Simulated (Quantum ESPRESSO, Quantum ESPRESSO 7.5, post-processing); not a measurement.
**H-SiC-H chair, 1 layer, stepped through the field along the normal**

Aim: how the results for H-SiC-H chair, 1 layer change with the field along the normal.

Main program and level: Quantum ESPRESSO 7.5; plane-wave DFT, PBE, GBRV ultrasoft pseudopotentials (geometry by pw.x at PBE-D3(BJ), GBRV ultrasoft).

Most raw output is cut from this account.

**1. Starting point**

The cell holds 4 atoms: 2 H, 1 C and 1 Si. Its edges and angles: a = 3.086 Å, b = 3.086 Å, c = 20.113 Å, α = 90.0°, β = 90.0°, γ = 120.0°. Vacuum lies along c.

Set-up: Cell and atoms are relaxed without a field with a D3(BJ) correction and then held. Sawtooth field with dipole correction, 17 Å of vacuum in the starting cell, Fermi-Dirac smearing of 0.002 Ry; bands along a path at each field.

Members -0.05, 0.1, -0.1, 0.2, -0.2, 0.3 and -0.3 took the same steps and show in the table alone.

This sheet is a model structure: its symmetry is held, and its stability is not tested here.

**2. Variable-cell relaxation of the reference**

What the set-up leaves free in this member is relaxed.

Input file ref.relax.in:

```
&control
  prefix = 'ref.relax'
  outdir = './out'
  pseudo_dir = './pseudo'
  nstep = 80
  forc_conv_thr = 0.0004
  calculation = 'vc-relax'
  etot_conv_thr = 1e-06
/
&system
  ibrav = 0
  nat = 4
  ntyp = 3
  ecutwfc = 50
  ecutrho = 250
  vdw_corr = 'grimme-d3'
  dftd3_version = 4
  occupations = 'smearing'
  smearing = 'fd'
  degauss = 0.004
/
&electrons
  conv_thr = 1e-09
  mixing_beta = 0.4
  electron_maxstep = 120
  mixing_mode = 'plain'
/
&ions
/
&cell
  cell_dofree = '2Dxy'
  press_conv_thr = 0.3
/
ATOMIC_SPECIES
  H   1.0080  h_pbe_v1.4.uspp.F.UPF
  C   12.0110  c_pbe_v1.2.uspp.F.UPF
  Si  28.0850  si_pbe_v1.uspp.F.UPF
CELL_PARAMETERS angstrom
  3.08550000000000 0.00000000000000 0.00000000000000
  -1.54275000000000 2.67212138337689 0.00000000000000
  0.00000000000000 0.00000000000000 20.11333333333333
ATOMIC_POSITIONS crystal
  H   0.666666666700 0.333333333300 0.422605236990
  C   0.666666666700 0.333333333300 0.475803778588
  Si  0.333333333300 0.666666666700 0.506794829301
  H   0.333333333300 0.666666666700 0.577394763010
K_POINTS automatic
  12 12 1 0 0 0
```

Launch:

```sh
OMP_NUM_THREADS=1 mpirun -n 4 pw.x -nk 4 -in ref.relax.in > ref.relax.out
```

Elapsed: 93 s, on 4 MPI ranks of Arm Neoverse V1, shared host; peak memory 0.67 GiB.

Relaxation path:

```csv
step,energy less that of the first step (eV),largest force (eV/Å),volume (Å³)
1,0.0000,2.1827,165.83
2,-0.0714,1.2806,166.00
3,-0.0921,0.2167,166.37
4,-0.0946,0.1378,166.77
5,-0.0966,0.1100,167.44
6,-0.0971,0.0578,167.83
7,-0.0972,0.0298,167.99
8,-0.0973,0.0361,168.17
9,-0.0973,0.0233,168.33
10,-0.0974,0.0089,168.38
11,-0.0974,0.0011,168.37
12,-0.0974,0.0011,168.37
```

```csv
cell as run,before,after,change
a (Å),3.086,3.109,+0.8 %
b (Å),3.086,3.109,+0.8 %
```

The atoms that moved most (Å, along periodic axes as changes of fractional coordinates times the final cell, across vacuum about the mean position):

```csv
atom,dx,dy,dz,length
H4,0.000,0.000,0.044,0.044
Si3,0.000,0.000,-0.034,0.034
H1,0.000,0.000,-0.025,0.025
C2,0.000,0.000,0.015,0.015
```

The relaxed structure:

```xyz
4
Lattice="3.1090 0.0000 0.0000 -1.5545 2.6925 0.0000 0.0000 0.0000 20.1133" Properties=species:S:1:pos:R:3
H     1.5545    0.8975    8.4751
C     1.5545    0.8975    9.5849
Si    0.0000    1.7950   10.1598
H     0.0000    1.7950   11.6569
```

 The last row is no step: it is a fresh SCF in the final cell with a new plane-wave basis, -0 meV from the row before.

This step gave:

```
free energy  : -319.4971 eV
Fermi energy : -1.969 eV
```

**3. Self-consistent run, 0 V/Å**

The self-consistent run of this member.

Level of this step: plane-wave DFT, PBE, GBRV ultrasoft pseudopotentials (Quantum ESPRESSO 7.5).

Input file m0.scf.in:

```
&control
  prefix = 'm0.scf'
  outdir = './out'
  pseudo_dir = './pseudo'
  calculation = 'scf'
  tprnfor = .true.
  tefield = .true.
  dipfield = .true.
/
&system
  ibrav = 0
  nat = 4
  ntyp = 3
  ecutwfc = 40
  ecutrho = 200
  occupations = 'smearing'
  smearing = 'fd'
  degauss = 0.002
  edir = 3
  emaxpos = 0.97
  eopreg = 0.04
  eamp = 0.0
  nbnd = 11
/
&electrons
  conv_thr = 1e-09
  mixing_beta = 0.4
  electron_maxstep = 120
  mixing_mode = 'plain'
/
ATOMIC_SPECIES
  H   1.0080  h_pbe_v1.4.uspp.F.UPF
  C   12.0110  c_pbe_v1.2.uspp.F.UPF
  Si  28.0850  si_pbe_v1.uspp.F.UPF
CELL_PARAMETERS angstrom
  3.10903467600000 0.00000000000000 0.00000000000000
  -1.55451733800000 2.69250301000000 0.00000000000000
  0.00000000000000 0.00000000000000 20.11333333300000
ATOMIC_POSITIONS crystal
  H   0.666666666700 0.333333333300 0.421365181100
  C   0.666666666700 0.333333333300 0.476544791300
  Si  0.333333333300 0.666666666700 0.505126218000
  H   0.333333333300 0.666666666700 0.579562417400
K_POINTS automatic
  12 12 1 0 0 0
```

Launch:

```sh
OMP_NUM_THREADS=1 mpirun -n 4 pw.x -nk 4 -in m0.scf.in > m0.scf.out
```

Wall time 21 s (4 MPI ranks); peak memory 0.37 GiB; 82 s of CPU time.

This step gave:

| Item | Value |
| --- | --- |
| free energy | -319.1470 eV |
| Fermi energy | -2.025 eV |
| dipole along the normal | -0.08199 e·Å |
| valence top, on the run's zero | -3.392 eV |
| conduction bottom, on the run's zero | 0.3078 eV |
| gap by band count | 3.699 eV |

**4. Potential by pp.x, 0 V/Å**

plot_num = 11 writes the bare and Hartree potential, from which vacuum levels or, in a crystal, the mean potential are read.

Input file m0.pot.in:

```
&inputpp
  prefix = 'm0.scf'
  outdir = './out'
  filplot = 'm0.pot.dat'
  plot_num = 11
/
```

Launch:

```sh
OMP_NUM_THREADS=1 mpirun -n 4 pp.x -in m0.pot.in > m0.pot.out
```

It took 0.91 s on 4 MPI ranks; peak memory 0.08 GiB; 3.3 s of CPU time.

Numbers from this step:

```
slope of the potential above                                          : 1.06e-5 eV/Å
upper vacuum line continued to the top atoms, over the valence top    : 6.267 eV
slope of the potential below                                          : -6.26e-6 eV/Å
lower vacuum line continued to the bottom atoms, over the valence top : 4.495 eV
vacuum level at the upper face over the valence top of the mesh       : 6.267 eV
vacuum level at the lower face over the valence top of the mesh       : 4.495 eV
```

Electrostatic potential energy of an electron, with the sawtooth; zero at the highest filled level of the SCF mesh. The potential energy, planar mean by z:

```csv
z (Å),"potential energy, planar mean (eV)"
0.0,4.94
0.5,4.50
1.0,4.50
1.5,4.50
2.0,4.50
2.5,4.50
3.0,4.50
3.5,4.50
4.0,4.50
4.5,4.50
5.0,4.50
5.5,4.49
6.0,4.49
6.5,4.49
7.0,4.46
7.5,4.33
8.0,3.64
8.5,1.93
9.0,0.325
9.5,-11.0
10.0,-14.2
10.5,-8.47
11.0,0.704
11.5,3.01
12.0,4.62
12.5,5.94
13.0,6.20
13.5,6.25
14.0,6.26
14.5,6.27
15.0,6.27
15.5,6.27
16.0,6.27
16.5,6.27
17.0,6.27
17.5,6.27
18.0,6.27
18.5,6.27
19.0,6.27
19.5,6.22
20.0,5.19
```

**5. Bands along a path, 0 V/Å**

Bands along a path place the edges.

m0.bands.in is the input of step 3 with these lines changed:

```diff
@@ -1,7 +1,6 @@
 &control
-  prefix = 'm0.scf'
+  prefix = 'm0.bands'
   outdir = './out'
   pseudo_dir = './pseudo'
-  calculation = 'scf'
-  tprnfor = .true.
+  calculation = 'bands'
   tefield = .true.
@@ -25,6 +24,6 @@
 &electrons
-  conv_thr = 1e-09
+  conv_thr = 1e-07
   mixing_beta = 0.4
   electron_maxstep = 120
-  mixing_mode = 'plain'
+  mixing_mode = 'local-TF'
 /
@@ -43,3 +42,7 @@
   H   0.333333333300 0.666666666700 0.579562417400
-K_POINTS automatic
-  12 12 1 0 0 0
+K_POINTS crystal_b
+4
+  0.0000000000 0.0000000000 0.0000000000 10
+  0.5000000000 0.0000000000 0.0000000000 10
+  0.3333333333 0.3333333333 0.0000000000 10
+  0.0000000000 0.0000000000 0.0000000000 1
```

Launch:

```sh
cp -r out/m0.scf.save out/m0.bands.save
cp out/m0.scf.xml out/m0.bands.xml
OMP_NUM_THREADS=1 mpirun -n 4 pw.x -nk 4 -in m0.bands.in > m0.bands.out
```

The job ended after 8.3 s (4 MPI ranks; peak memory 0.26 GiB; 33 s of CPU time).

This step gave:

| Quantity | Value |
| --- | --- |
| conduction bottom, on the run's zero | 0.3077 eV |

Band numbers count within the set of bands kept for display. The electronic bands at the labelled points (eV, zero at the highest filled level of the SCF mesh; v1 is the highest filled band, c1 the lowest empty one):

```csv
point,v4,v3,v2,v1,c1,c2,c3,c4
Γ,-7.03,-2.37,0.00,0.00,3.70,4.67,5.61,5.85
halfway,-6.46,-3.27,-2.07,-0.93,4.70,5.46,5.96,6.48
M,-7.20,-4.46,-2.22,-1.61,4.10,6.15,7.00,8.37
halfway,-6.98,-4.33,-3.10,-2.09,4.97,7.19,7.50,7.84
K,-6.70,-4.53,-3.92,-2.12,5.29,7.24,7.31,9.52
halfway,-6.33,-3.47,-2.26,-1.63,5.09,6.20,6.37,6.59
Γ,-7.03,-2.37,0.00,0.00,3.70,4.67,5.61,5.85
```

Along this path the valence top lies at Γ and the conduction bottom at Γ.

**6. SCF with pw.x, 0.05 V/Å**

m1.scf.in is the input of step 3 with these lines changed:

```diff
@@ -1,3 +1,3 @@
 &control
-  prefix = 'm0.scf'
+  prefix = 'm1.scf'
   outdir = './out'
@@ -21,3 +21,3 @@
   eopreg = 0.04
-  eamp = 0.0
+  eamp = 0.00097235
   nbnd = 11
@@ -29,2 +29,3 @@
   mixing_mode = 'plain'
+  startingpot = 'file'
 /
```

Launch:

```sh
cp -r out/m0.scf.save out/m1.scf.save
OMP_NUM_THREADS=1 mpirun -n 4 pw.x -nk 4 -in m1.scf.in > m1.scf.out
```

Elapsed: 20 s, on 4 MPI ranks; peak memory 0.5 GiB.

This step gave:

| Quantity | Value |
| --- | --- |
| free energy | -319.1431 eV |
| Fermi energy | -2.021 eV |
| dipole along the normal | -0.07412 e·Å |
| valence top, on the run's zero | -3.387 eV |
| conduction bottom, on the run's zero | 0.2022 eV |
| gap by band count | 3.589 eV |

**7. Ground state, 0.4 V/Å**

m9.scf.in is the input of step 6 with these lines changed:

```diff
@@ -1,3 +1,3 @@
 &control
-  prefix = 'm1.scf'
+  prefix = 'm9.scf'
   outdir = './out'
@@ -21,3 +21,3 @@
   eopreg = 0.04
-  eamp = 0.00097235
+  eamp = 0.00777876
   nbnd = 11
```

Launch:

```sh
cp -r out/m0.scf.save out/m9.scf.save
OMP_NUM_THREADS=1 mpirun -n 4 pw.x -nk 4 -in m9.scf.in > m9.scf.out
```

The job ended after 23 s (4 MPI ranks; peak memory 0.5 GiB).

Read from the output:

| Item | Value |
| --- | --- |
| free energy | -319.1269 eV |
| Fermi energy | -2.568 eV |
| dipole along the normal | -0.01865 e·Å |
| valence top, on the run's zero | -3.358 eV |
| conduction bottom, on the run's zero | -1.089 eV |
| gap by band count | 2.269 eV |

**8. Ground state, -0.4 V/Å**

m10.scf.in is the input of step 7 with these lines changed:

```diff
@@ -1,3 +1,3 @@
 &control
-  prefix = 'm9.scf'
+  prefix = 'm10.scf'
   outdir = './out'
@@ -21,3 +21,3 @@
   eopreg = 0.04
-  eamp = 0.00777876
+  eamp = -0.00777876
   nbnd = 11
```

Launch:

```sh
cp -r out/m0.scf.save out/m10.scf.save
OMP_NUM_THREADS=1 mpirun -n 4 pw.x -nk 4 -in m10.scf.in > m10.scf.out
```

It took 24 s on 4 MPI ranks; peak memory 0.46 GiB.

Numbers from this step:

```
free energy                          : -319.1924 eV
Fermi energy                         : -2.062 eV
dipole along the normal              : -0.1451 e·Å
valence top, on the run's zero       : -3.440 eV
conduction bottom, on the run's zero : 0.5706 eV
gap by band count                    : 4.010 eV
```

**9. The series side by side**

The series in one table, energies over the lowest:

```csv
the field along the normal,dipole (e Å),gap along the path (eV),"upper vacuum line at the top atoms, over the zero (eV)","lower vacuum line at the bottom atoms, over the zero (eV)",energy (eV)
-0.4 V/Å,-0.1451,4.011,6.294,4.43,0.0000
-0.3 V/Å,-0.1293,4.082,6.286,4.445,0.0137
-0.2 V/Å,-0.1135,4.05,6.279,4.46,0.0259
-0.1 V/Å,-0.09779,3.89,6.272,4.477,0.0364
-0.05 V/Å,-0.08992,3.799,6.27,4.486,0.0411
0 V/Å,-0.08199,3.699,6.267,4.495,0.0454
0.05 V/Å,-0.07412,3.589,6.265,4.504,0.0493
0.1 V/Å,-0.06621,3.464,6.263,4.514,0.0528
0.2 V/Å,-0.0504,3.156,6.26,4.535,0.0587
0.3 V/Å,-0.03452,2.753,6.258,4.557,0.0629
0.4 V/Å,-0.01865,2.269,6.256,4.58,0.0656
```

**10. By hand**

4πα/A = 180.95 × 0.1579 e Å²/V / 8.371 Å² = 3.41 Å.

In linear response the energy changes by −(p₀ + p)E/2: at 0.2 V/Å, −(-0.0820 + -0.0504) × 0.2/2 = 0.0132 eV; the runs give 0.0132 eV.

**11. Summary of results**

| Quantity | Value |
| --- | --- |
| 4πα/A from the weak fields | 3.41 Å |
| gap along the path, at -0.4 V/Å and at 0.4 V/Å | 4.01, 2.27 eV |
| upper vacuum line at the top atoms, over the zero, at -0.4 V/Å and at 0.4 V/Å | 6.29, 6.26 eV |
| lower vacuum line at the bottom atoms, over the zero, at -0.4 V/Å and at 0.4 V/Å | 4.43, 4.58 eV |

**Reading.** The series holds 11 members; 4πα/A from the weak fields: 3.41 Å (PBE, GBRV ultrasoft). The strongest fields leave the weak-field line by 0.3 % of the induced dipole. At 0.3 and 0.4 V/Å the vacuum beside the ramp sinks to the conduction band or below, so the lowest empty level there is likely a free-electron state of the cell and that gap not the sheet's. From -0.4 V/Å to 0.4 V/Å the gap along the path goes from 4.01 to 2.27 eV by way of 4.08 at -0.3 V/Å. From -0.4 V/Å to 0.4 V/Å the upper vacuum line at the top atoms, over the zero stays within 0.038 eV. From -0.4 V/Å to 0.4 V/Å the lower vacuum line at the bottom atoms, over the zero rises from 4.43 to 4.58 eV. Ions are held; semilocal gaps are too small; in strong fields empty levels can belong to the vacuum.

[Logs are printed without paths, hosts, clocks, repeated set-up lines and the standing remarks that a program may print on its own settings, such as how far it seeks lower states.]

[Hosts, paths, dates, database ids (printed as entryN), source tags and the programs' standing remarks are cut or masked in the printed files.]

[Maps of the electrostatic potential energy from the unnamed code leave out the sawtooth potential of an applied field or a dipole correction, so their vacuum need not be flat; planar profiles and work functions include it.]
